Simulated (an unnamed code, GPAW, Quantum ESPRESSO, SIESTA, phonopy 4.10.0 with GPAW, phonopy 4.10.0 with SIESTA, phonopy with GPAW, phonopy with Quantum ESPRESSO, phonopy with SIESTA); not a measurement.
# LaBS3 (Pm-3m): modes at Γ in several programs, part 2 of 2

Is this structure of LaBS3 (Pm-3m) stable at the zone centre, and do the programs agree?

Quantum ESPRESSO 7.5; DFT PBE, scalar-relativistic, plane waves, SSSP efficiency pseudopotentials (first level; the others are named where they enter).

So far, highest optical zone-centre mode (no LO-TO term) (cm⁻¹): step 5 (force constants by phonopy, Quantum ESPRESSO PBE (own cell)) 211.

The structure was built from a prototype and need not be the compound's stable phase.

### Step 7. From forces to phonons, SIESTA PBE SZP

Level of this step: DFT PBE, numerical atomic orbitals (SZP), PseudoDojo norm-conserving pseudopotentials converted to PSML (phonopy 4.10.0 with SIESTA).

File phonons.py:

```python
import numpy as np
import phonopy

ph = phonopy.load('phonopy_disp.yaml', produce_fc=False, is_nac=False)
f = np.load('forces.npy')
ph.forces = f - f.mean(axis=1, keepdims=True)
ph.produce_force_constants()
ph.symmetrize_force_constants()
ph.run_qpoints([[0, 0, 0]])
print('THz', np.round(ph.qpoints.frequencies[0], 3))
ph.set_irreps([0, 0, 0], degeneracy_tolerance=0.05)
ph.show_irreps()
```

The run is started by

```
$ python phonons.py
```

Log:

```text
THz [-13.617 -13.617 -13.617  -0.     -0.      0.      3.462   3.462   3.462
   4.101   4.101   4.101   7.538   7.538   7.538]

-------------------------------
  Irreducible representations
-------------------------------
q-point: [0. 0. 0.]
Point group: m-3m
Point group at q-point: m-3m

Original rotation matrices:

     1         2         3         4         5         6
 --------  --------  --------  --------  --------  --------
  1  0  0  -1  0  0   0 -1  0   0  1  0  -1  0  0   1  0  0
  0  1  0   0 -1  0   1  0  0  -1  0  0   0 -1  0   0  1  0
  0  0  1   0  0 -1   0  0  1   0  0 -1   0  0  1   0  0 -1

     7         8         9        10        11        12
 --------  --------  --------  --------  --------  --------
  0  1  0   0 -1  0   1  0  0  -1  0  0   0 -1  0   0  1  0
 -1  0  0   1  0  0   0 -1  0   0  1  0  -1  0  0   1  0  0
  0  0  1   0  0 -1   0  0 -1   0  0  1   0  0 -1   0  0  1

    13        14        15        16        17        18
 --------  --------  --------  --------  --------  --------
 -1  0  0   1  0  0   0  1  0   0 -1  0   0  0  1   0  0 -1
  0  1  0   0 -1  0   1  0  0  -1  0  0   1  0  0  -1  0  0
  0  0 -1   0  0  1   0  0 -1   0  0  1   0  1  0   0 -1  0

    19        20        21        22        23        24
 --------  --------  --------  --------  --------  --------
  0  0  1   0  0 -1   0  0  1   0  0 -1   0  0  1   0  0 -1
  0 -1  0   0  1  0  -1  0  0   1  0  0   0  1  0   0 -1  0
  1  0  0  -1  0  0   0 -1  0   0  1  0  -1  0  0   1  0  0

    25        26        27        28        29        30
 --------  --------  --------  --------  --------  --------
  0  0 -1   0  0  1   0  0 -1   0  0  1   0  0 -1   0  0  1
  1  0  0  -1  0  0   0 -1  0   0  1  0  -1  0  0   1  0  0
  0 -1  0   0  1  0  -1  0  0   1  0  0   0  1  0   0 -1  0

    31        32        33        34        35        36
 --------  --------  --------  --------  --------  --------
  0  0 -1   0  0  1   0  1  0   0 -1  0   1  0  0  -1  0  0
[...]
37        38        39        40        41        42
 --------  --------  --------  --------  --------  --------
[...]
43        44        45        46        47        48
 --------  --------  --------  --------  --------  --------
[...]
Transformation matrix:

 1.000  0.000  0.000
 0.000  1.000  0.000
 0.000  0.000  1.000

Rotation matrices after transformation matrix:

     E         i        C4        S4       C4^2       sgh
 --------  --------  --------  --------  --------  --------
[...]
C4        S4       C4^2       sgh       C2        sgd
 --------  --------  --------  --------  --------  --------
[...]
C4^2       sgh       C2        sgd       C3        S6
 --------  --------  --------  --------  --------  --------
[...]
C2        sgd       C3        S6        C4        S4
 --------  --------  --------  --------  --------  --------
[...]
C3        S6        C2        sgd       C3        S6
 --------  --------  --------  --------  --------  --------
[...]
C4        S4        C3        S6        C4        S4
 --------  --------  --------  --------  --------  --------
[...]
0  1  0   0 -1  0   0  0  1   0  0 -1   0  0  1   0  0 -1
  1  0  0  -1  0  0   1  0  0  -1  0  0   0 -1  0   0  1  0

    C3        S6        C2        sgd       C3        S6
 --------  --------  --------  --------  --------  --------
  0 -1  0   0  1  0  -1  0  0   1  0  0   0 -1  0   0  1  0
  0  0  1   0  0 -1   0  0  1   0  0 -1   0  0 -1   0  0  1
 -1  0  0   1  0  0   0  1  0   0 -1  0   1  0  0  -1  0  0

    C2        sgd       C3        S6        C4        S4
 --------  --------  --------  --------  --------  --------
 -1  0  0   1  0  0   0  1  0   0 -1  0   1  0  0  -1  0  0
  0  0 -1   0  0  1   0  0 -1   0  0  1   0  0 -1   0  0  1
  0 -1  0   0  1  0  -1  0  0   1  0  0   0  1  0   0 -1  0

Character table:

  1 ( -13.617): T1u
    ( 3,   0.0) ( 3, 180.0) ( 1,   0.0) ( 1, 180.0) ( 1, 180.0) ( 1,   0.0)
    ( 1,   0.0) ( 1, 180.0) ( 1, 180.0) ( 1,   0.0) ( 1, 180.0) ( 1,   0.0)
    ( 1, 180.0) ( 1,   0.0) ( 1, 180.0) ( 1,   0.0) ( 0,   0.0) ( 0,   0.0)
    ( 1, 180.0) ( 1,   0.0) ( 0,   0.0) ( 0,   0.0) ( 1,   0.0) ( 1, 180.0)
    ( 0,   0.0) ( 0,   0.0) ( 1, 180.0) ( 1,   0.0) ( 0,   0.0) ( 0,   0.0)
    ( 1,   0.0) ( 1, 180.0) ( 0,   0.0) ( 0,   0.0) ( 1,   0.0) ( 1, 180.0)
    ( 0,   0.0) ( 0,   0.0) ( 1, 180.0) ( 1,   0.0) ( 0,   0.0) ( 0,   0.0)
    ( 1, 180.0) ( 1,   0.0) ( 0,   0.0) ( 0,   0.0) ( 1,   0.0) ( 1, 180.0)

  4 (  -0.000): T1u
    ( 3,   0.0) ( 3, 180.0) ( 1,   0.0) ( 1, 180.0) ( 1, 180.0) ( 1,   0.0)
    ( 1,   0.0) ( 1, 180.0) ( 1, 180.0) ( 1,   0.0) ( 1, 180.0) ( 1,   0.0)
    ( 1, 180.0) ( 1,   0.0) ( 1, 180.0) ( 1,   0.0) ( 0,   0.0) ( 0,   0.0)
    ( 1, 180.0) ( 1,   0.0) ( 0,   0.0) ( 0,   0.0) ( 1,   0.0) ( 1, 180.0)
    ( 0,   0.0) ( 0,   0.0) ( 1, 180.0) ( 1,   0.0) ( 0,   0.0) ( 0,   0.0)
    ( 1,   0.0) ( 1, 180.0) ( 0,   0.0) ( 0,   0.0) ( 1,   0.0) ( 1, 180.0)
    ( 0,   0.0) ( 0,   0.0) ( 1, 180.0) ( 1,   0.0) ( 0,   0.0) ( 0,   0.0)
    ( 1, 180.0) ( 1,   0.0) ( 0,   0.0) ( 0,   0.0) ( 1,   0.0) ( 1, 180.0)

  7 (   3.462): T1u
[...]
10 (   4.101): T2u
[...]
13 (   7.538): T1u
    ( 3,   0.0) ( 3, 180.0) ( 1,   0.0) ( 1, 180.0) ( 1, 180.0) ( 1,   0.0)
    ( 1,   0.0) ( 1, 180.0) ( 1, 180.0) ( 1,   0.0) ( 1, 180.0) ( 1,   0.0)
    ( 1, 180.0) ( 1,   0.0) ( 1, 180.0) ( 1,   0.0) ( 0,   0.0) ( 0,   0.0)
    ( 1, 180.0) ( 1,   0.0) ( 0,   0.0) ( 0,   0.0) ( 1,   0.0) ( 1, 180.0)
    ( 0,   0.0) ( 0,   0.0) ( 1, 180.0) ( 1,   0.0) ( 0,   0.0) ( 0,   0.0)
    ( 1,   0.0) ( 1, 180.0) ( 0,   0.0) ( 0,   0.0) ( 1,   0.0) ( 1, 180.0)
    ( 0,   0.0) ( 0,   0.0) ( 1, 180.0) ( 1,   0.0) ( 0,   0.0) ( 0,   0.0)
    ( 1, 180.0) ( 1,   0.0) ( 0,   0.0) ( 0,   0.0) ( 1,   0.0) ( 1, 180.0)
```

Worked out from the results:

- highest optical zone-centre mode (no LO-TO term): 251.4 cm⁻¹
- lowest optical zone-centre mode: -454.2 cm⁻¹

No LO-TO term; unit eigenvectors of the mass-weighted matrix. The modes at Γ (shares of kinetic energy by element, %) (negative means imaginary):

```tsv
mode	frequency (cm⁻¹)	symmetry	La %	B %	S %
1	-454.2	T1u	0	84	16
2	-454.2	T1u	0	84	16
3	-454.2	T1u	0	84	16
4	0.0	T1u	56	4	39
5	0.0	T1u	56	4	39
6	0.0	T1u	56	4	39
7	115.5	T1u	43	8	49
8	115.5	T1u	43	8	49
9	115.5	T1u	43	8	49
10	136.8	T2u	0	0	100
11	136.8	T2u	0	0	100
12	136.8	T2u	0	0	100
13	251.4	T1u	0	3	96
14	251.4	T1u	0	3	96
15	251.4	T1u	0	3	96
```

Displacements in mode 2 (-454.2 cm⁻¹), the largest set to 1:
```
La1  0.00  0.00  0.01
B2   0.00  0.22  1.00
S3   0.00 -0.01 -0.23
S4   0.00 -0.05 -0.07
S5   0.00 -0.01 -0.07
```

Displacements in mode 7 (115.5 cm⁻¹), the largest set to 1:
```
La1 -0.32  0.06  0.65
B2   0.50 -0.09 -1.00
S3   0.38 -0.07 -0.96
S4   0.38 -0.08 -0.76
S5   0.48 -0.07 -0.76
```

The highest optical mode goes from 211 cm⁻¹ in the first level to 251 cm⁻¹ in the same cell.

### Step 8. Side by side: Quantum ESPRESSO PBE SSSP efficiency 45 (own cell) and SIESTA PBE SZP

Both runs label their modes, so like is set beside like.

Numbers from this step:

| Quantity | Value |
| --- | --- |
| root-mean-square difference | 47.02 cm⁻¹ |
| largest difference | 79.17 cm⁻¹ |

Optical modes, paired by symmetry label. Frequencies side by side, by row:

```tsv
q (reciprocal lattice)	mode	Quantum ESPRESSO PBE SSSP efficiency 45 (own cell) (cm⁻¹)	SIESTA PBE SZP (cm⁻¹)
0 0 0	1	-533.4	-454.2
0 0 0	2	-533.4	-454.2
0 0 0	3	-533.4	-454.2
0 0 0	7	91.49	115.5
0 0 0	8	91.49	115.5
0 0 0	9	91.49	115.5
0 0 0	10	117.8	136.8
0 0 0	11	117.8	136.8
0 0 0	12	117.8	136.8
0 0 0	13	211	251.4
0 0 0	14	211	251.4
0 0 0	15	211	251.4
```

The largest difference on the solved modes is 79.2 cm⁻¹, 15 % of the first level's largest frequency in size, on a mode that goes from 533i to 454i cm⁻¹.

### Step 9. Displaced cells, GPAW PBE dzp

Atomic orbitals (dzp) on a grid make a smaller and less complete basis than plane waves.

This step: DFT PBE, scalar-relativistic, numerical atomic orbitals (dzp), GPAW PAW setups (GPAW 26.7.0).

File forces.py:

```python
import os
import numpy as np
from ase.io import read, write
from gpaw import GPAW, FermiDirac
from glob import glob
from ase.parallel import parprint, world

def calculator(label):
    return GPAW(mode='lcao', basis='dzp', h=0.14, xc='PBE', kpts={'size': (8, 8, 8), 'gamma': True},
                occupations=FermiDirac(0.1), convergence={'density': 1e-7}, maxiter=200, txt=label + '.txt')

forces = []
for name in sorted(glob('POSCAR-*')):
    atoms = read(name, format='vasp')
    atoms.calc = calculator(name.replace('POSCAR', 'disp'))
    forces.append(atoms.get_forces())
    parprint(name, 'energy', round(atoms.get_potential_energy(), 6), 'eV  largest force', round(float(abs(forces[-1]).max()), 5), 'eV/A', flush=True)
if world.rank == 0:
    np.save('forces.npy', np.array(forces))
```

File POSCAR:

```
La B  S 
 1.0000000000000000
     4.4263910000000006    0.0000000000000000    0.0000000000000000
     0.0000000000000000    4.4263910000000006    0.0000000000000000
     0.0000000000000000    0.0000000000000000    4.4263910000000006
 La  B   S  
   1   1   3
Direct
  0.0000000000000000  0.0000000000000000  0.0000000000000000
  0.5000000000000000  0.5000000000000000  0.5000000000000000
  0.5000000000000000  0.5000000000000000  0.0000000000000000
  0.5000000000000000  0.0000000000000000  0.5000000000000000
  0.0000000000000000  0.5000000000000000  0.5000000000000000
```

File displace.py:

```python
import phonopy
from phonopy.interface.calculator import read_crystal_structure, write_supercells_with_displacements

cell, info = read_crystal_structure('POSCAR', interface_mode='vasp')
ph = phonopy.Phonopy(cell, supercell_matrix=[1, 1, 1], primitive_matrix='P')
ph.generate_displacements(distance=0.02)
write_supercells_with_displacements('vasp', ph.supercell, ph.supercells_with_displacements)
ph.save('phonopy_disp.yaml')
print(len(ph.supercells_with_displacements), 'displaced supercells of', len(ph.supercell), 'atoms')
```

The run is started by

```
$ python displace.py
$ mpirun -n 4 gpaw python forces.py
```

Log:

```text
POSCAR-001 energy -25.971675 eV  largest force 0.07209 eV/A
POSCAR-002 energy -25.974151 eV  largest force 0.15594 eV/A
POSCAR-003 energy -25.973108 eV  largest force 0.10233 eV/A
```

Hardware: 4 MPI ranks of Arm Neoverse V2, shared host.

Worked out from the results:

```
net force left over, by displaced cell : 0.02503, 0.01064, 0.01402 eV/Å
```

The largest force components lie between 0.072 and 0.16 eV/Å. The forces don't sum to zero: up to 0.025 eV/Å is left over, a ripple of the grid that the frequencies inherit.

### Step 10. From forces to phonons, GPAW PBE dzp

phonons.py is that of step 7.

The run is started by

```
$ python phonons.py
```

Log:

```text
THz [-15.133 -15.133 -15.133  -0.     -0.      0.      2.814   2.814   2.814
   3.469   3.469   3.469   6.356   6.356   6.356]

-------------------------------
  Irreducible representations
-------------------------------
q-point: [0. 0. 0.]
Point group: m-3m
Point group at q-point: m-3m

Original rotation matrices:

     1         2         3         4         5         6
 --------  --------  --------  --------  --------  --------
  1  0  0  -1  0  0   0 -1  0   0  1  0  -1  0  0   1  0  0
  0  1  0   0 -1  0   1  0  0  -1  0  0   0 -1  0   0  1  0
  0  0  1   0  0 -1   0  0  1   0  0 -1   0  0  1   0  0 -1

     7         8         9        10        11        12
 --------  --------  --------  --------  --------  --------
[...]
13        14        15        16        17        18
 --------  --------  --------  --------  --------  --------
[...]
37        38        39        40        41        42
[...]
43        44        45        46        47        48
[...]
Transformation matrix:

 1.000  0.000  0.000
[...]
C2        sgd       C3        S6        C4        S4
[...]
C3        S6        C2        sgd       C3        S6
[...]
C4        S4        C3        S6        C4        S4
[...]
C3        S6        C2        sgd       C3        S6
 --------  --------  --------  --------  --------  --------
[...]
C2        sgd       C3        S6        C4        S4
 --------  --------  --------  --------  --------  --------
[...]
0  0 -1   0  0  1   0  0 -1   0  0  1   0  0 -1   0  0  1
  0 -1  0   0  1  0  -1  0  0   1  0  0   0  1  0   0 -1  0

Character table:

  1 ( -15.133): T1u
    ( 3,   0.0) ( 3, 180.0) ( 1,   0.0) ( 1, 180.0) ( 1, 180.0) ( 1,   0.0)
    ( 1,   0.0) ( 1, 180.0) ( 1, 180.0) ( 1,   0.0) ( 1, 180.0) ( 1,   0.0)
    ( 1, 180.0) ( 1,   0.0) ( 1, 180.0) ( 1,   0.0) ( 0,   0.0) ( 0,   0.0)
[...]
4 (  -0.000): T1u
[...]
7 (   2.814): T2u
[...]
10 (   3.469): T1u
[...]
13 (   6.356): T1u
[...]
( 0,   0.0) ( 0,   0.0) ( 1, 180.0) ( 1,   0.0) ( 0,   0.0) ( 0,   0.0)
    ( 1, 180.0) ( 1,   0.0) ( 0,   0.0) ( 0,   0.0) ( 1,   0.0) ( 1, 180.0)
```

Worked out from the results:

| Quantity | Value |
| --- | --- |
| highest optical zone-centre mode (no LO-TO term) | 212 cm⁻¹ |
| lowest optical zone-centre mode | -504.8 cm⁻¹ |

No LO-TO term; unit eigenvectors of the mass-weighted matrix. Modes at Γ, with each element's share of the kinetic energy (negative means imaginary):

```tsv
mode	frequency (cm⁻¹)	symmetry	La %	B %	S %
1	-504.8	T1u	0	81	19
2	-504.8	T1u	0	81	19
3	-504.8	T1u	0	81	19
4	0.0	T1u	56	4	39
5	0.0	T1u	56	4	39
6	0.0	T1u	56	4	39
7	93.9	T2u	0	0	100
8	93.9	T2u	0	0	100
9	93.9	T2u	0	0	100
10	115.7	T1u	43	9	48
11	115.7	T1u	43	9	48
12	115.7	T1u	43	9	48
13	212.0	T1u	1	5	94
14	212.0	T1u	1	5	94
15	212.0	T1u	1	5	94
```

The highest optical mode goes from 211.0 cm⁻¹ in the first level to 212.0 cm⁻¹ in the same cell.

### Step 11. Side by side: Quantum ESPRESSO PBE SSSP efficiency 45 (own cell) and GPAW PBE dzp

Numbers from this step:

| Quantity | Value |
| --- | --- |
| root-mean-square difference | 22.23 cm⁻¹ |
| largest difference | 28.61 cm⁻¹ |

Optical modes, paired by symmetry label. Frequencies side by side, by row:

```tsv
q (reciprocal lattice)	mode	Quantum ESPRESSO PBE SSSP efficiency 45 (own cell) (cm⁻¹)	GPAW PBE dzp (cm⁻¹)
0 0 0	1	-533.4	-504.8
0 0 0	2	-533.4	-504.8
0 0 0	3	-533.4	-504.8
0 0 0	7	91.49	115.7
0 0 0	8	91.49	115.7
0 0 0	9	91.49	115.7
0 0 0	10	117.8	93.87
0 0 0	11	117.8	93.87
0 0 0	12	117.8	93.87
0 0 0	13	211	212
0 0 0	14	211	212
0 0 0	15	211	212
```

The largest difference on the solved modes is 28.6 cm⁻¹, 5.4 % of the first level's largest frequency in size, on a mode that goes from 533i to 505i cm⁻¹.

### Step 12. The ladder

Results are set side by side.

Optical modes at the zone centre, no LO-TO term. Levels:

```tsv
level	volume (Å³/atom)	highest (cm⁻¹)	median (cm⁻¹)	lowest optical (cm⁻¹)	imaginary modes
Quantum ESPRESSO PBE SSSP efficiency 45 (own cell)	17.34	211	104.6	-533.4	3
SIESTA PBE SZP	17.34	251.4	126.1	-454.2	3
GPAW PBE dzp	17.34	212	104.8	-504.8	3
```

The highest mode spans 211.0 to 251.4 cm⁻¹ over the rows.

### Step 13. Outcome

* space group after relaxation: Pm-3m
* highest and lowest optical mode, Quantum ESPRESSO PBE SSSP efficiency 45 (own cell): 211 and -533 cm⁻¹
* highest and lowest optical mode, SIESTA PBE SZP: 251 and -454 cm⁻¹
* highest and lowest optical mode, GPAW PBE dzp: 212 and -505 cm⁻¹
* highest optical zone-centre mode (no LO-TO term) (first level): 211.0 cm⁻¹

**Reading.** With Quantum ESPRESSO PBE the optical modes of LaBS3 at the zone centre run from 533i to 211 cm⁻¹, so the structure is a saddle point at this level. In the first level's cell, GPAW PBE dzp misses Quantum ESPRESSO PBE SSSP efficiency 45 by 4.2 %, and SIESTA PBE SZP, the farthest, misses it by 8.8 % of its largest frequency in size (root mean square). SIESTA PBE SZP and GPAW PBE dzp stand 7.2 % apart by the same measure. Imaginary modes count as negative numbers here; near zero a small change of the force constants moves a frequency far, so these shares overstate differences in soft modes and another measure could rank the levels otherwise. The levels ran on unlike k meshes (10×10×10 and 8×8×8), which enters the differences in a metal. The forces of GPAW PBE dzp don't sum to zero, a ripple of the grid, which takes part in the differences above. Every level has imaginary modes at the zone centre, so this structure is a saddle point. These are harmonic frequencies at zero temperature: anharmonic shifts and linewidths and thermal expansion are left out. Spin-orbit coupling is left out, which can matter for the heavy elements here. In a metal the frequencies hang on the k mesh and the smearing, most of all near Kohn anomalies. The structure is a hypothetical one, built on a prototype. The electrons are smeared by 0.1 eV in the forces, which acts like an electron temperature; in a metal or semimetal, modes can move by several per cent with it and with the k mesh.

[Host names and launcher messages were left out of these logs when they were recorded.]

[Logs are printed without paths, hosts, clocks, repeated set-up lines and the standing remarks that a program may print on its own settings, such as how far it seeks lower states.]

[Hosts, paths, dates, database ids (printed as entryN), source tags and the programs' standing remarks are cut or masked in the printed files.]
